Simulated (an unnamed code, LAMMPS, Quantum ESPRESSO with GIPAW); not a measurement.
# B14Mg4O25: which units give the 11B lines?

The model is a borate glass of 43 atoms, B14Mg4O25, relaxed by DFT. Its 11B parameters were calculated by GIPAW (PBE, shifts against BF3·OEt2), field gradients by PAW.

Simulated spectrum: 11B fast MAS, 9.4 T (128.4 MHz), central transition to second order, lines broadened by 0.6 ppm; rigid lattice, with dipolar and J couplings and satellite transitions left out.

| δ (ppm) | intensity |
| --- | --- |
| 18.0 | 0.00 |
| 16.9 | 0.00 |
| 15.9 | 0.00 |
| 14.8 | 0.00 |
| 13.8 | 0.07 |
| 12.7 | 0.18 |
| 11.6 | 0.22 |
| 10.6 | 0.30 |
| 9.5 | 0.38 |
| 8.5 | 0.43 |
| 7.4 | 0.48 |
| 6.3 | 0.53 |
| 5.3 | 0.55 |
| 4.5 | 0.58 |
| 4.2 | 0.57 |
| 3.1 | 0.52 |
| 2.1 | 0.47 |
| 1.0 | 0.46 |
| 0.0 | 0.42 |
| -1.1 | 0.44 |
| -2.2 | 0.41 |
| -3.2 | 0.76 |
| -3.9 | 1.00 |
| -4.3 | 0.65 |
| -5.4 | 0.11 |
| -6.4 | 0.07 |
| -7.5 | 0.05 |
| -8.5 | 0.04 |
| -9.6 | 0.03 |
| -10.7 | 0.01 |
| -11.7 | 0.01 |
| -12.8 | 0.00 |
| -13.9 | 0.00 |
| -14.9 | 0.00 |
| -16.0 | 0.00 |
| -17.0 | 0.00 |
| -18.1 | 0.00 |
| -19.1 | 0.00 |

Well-separated maxima, weaker and overlapping ones left out (ppm: height): 4.5: 0.58, -3.9: 1.00.

```csv
line,δ_iso (ppm),span on the shift scale (ppm),|C_Q| (MHz),η_Q
1,16.8,27.1,2.69,0.21
2,15.7,24.7,2.86,0.23
3,15.1,25.3,2.41,0.35
4,14.9,16.5,2.28,0.36
5,14.3,34.2,2.28,0.50
6,13.8,53.3,2.08,0.70
7,12.7,37.2,2.32,0.36
8,12.3,29.6,2.49,0.39
9,10.9,23.2,2.36,0.26
10,10.6,28.2,2.25,0.42
11,8.8,36.2,2.17,0.57
12,8.3,11.7,2.21,0.21
13,-2.3,16.8,0.65,0.84
14,-3.6,10.8,0.47,0.70
```

Q: Sort the B atoms by their surroundings.

In the model: B[3]: lines 1, 2, 3, 4, 5, 6, 7, 8, 9, 10, 11, 12; B[4]: lines 13, 14. The classes stand apart in shift or in quadrupolar coupling.

```csv
atom,surroundings,further,mean bond (Å),bridge angle (°),δ_iso (ppm)
B8,B[3],next 3 B,1.385,125,16.8
B5,B[3],next 3 B,1.391,132,15.7
B2,B[3],next 3 B,1.386,130,15.1
B13,B[3],next 2 B,1.381,135,14.9
B1,B[3],next 2 B,1.380,141,14.3
B7,B[3],next 2 B,1.388,131,13.8
B9,B[3],next 2 B,1.374,142,12.7
B12,B[3],next 2 B,1.373,147,12.3
B10,B[3],next 3 B,1.377,137,10.9
B4,B[3],next 3 B,1.373,136,10.6
B6,B[3],next 2 B,1.367,156,8.8
B14,B[3],next 3 B,1.373,144,8.3
B11,B[4],next 4 B,1.485,130,-2.3
B3,B[4],next 4 B,1.481,142,-3.6
```

Higher coordination shields B: the mean shift drops by 16 ppm for each further neighbour. Planar BO3 has the far larger coupling (P_Q 2.4 against 0.6 MHz), which broadens its line and pulls it towards the narrow BO4 line, the more so the weaker the magnet. Over the 12 sites of class B[3], δ_iso falls with the mean bridging angle, by 0.25 ppm for each degree (correlation -0.76). A cell this small, quenched at 20 K/ps, samples local units but gives no reliable shares of them. Strain and the lack of motion tend to raise the couplings of tetrahedral and modifier sites above measured ones. The response used a single k-point, (¼, ¼, ¼). In tests on three oxide cells of about 25 atoms that left errors of 1 to 3.5 ppm on Si and Al, under 1 ppm on B, Li and H and 5 to 12 ppm on O (r.m.s., against a shifted 2×2×2 mesh); other nuclei were not tested. Spans missed by up to 10 ppm on Si and Al and by tens of ppm on O, so none are given for anions. The reference line of 11B has a scatter of 0.19 ppm.

Measured cost of this study's runs, whether or not they are used above (PBE, Mg4B14O25, 43 atoms), on shared hosts:

| program | run | k-mesh | cutoff | hardware | wall time |
| --- | --- | --- | --- | --- | --- |
| unnamed code | SCF and fields at the nuclei | 2×2×2 | 420 eV | 4 threads of Arm Neoverse V2 | 20 s |

Each time is that of one step. Some steps read the files of earlier runs, which need not all be listed here.

[Logs are printed without paths, hosts, clocks, repeated set-up lines and the standing remarks that a program may print on its own settings, such as how far it seeks lower states.]

[Hosts, paths, dates, database ids (printed as entryN), source tags and the programs' standing remarks are cut or masked in the printed files.]

[Where a shifted k mesh is named, it is that of the shielding runs; field gradients and relaxations by the unnamed code can have run on the unshifted mesh.]

[This study's Quantum ESPRESSO runs used a patched development version (8.0dev).]
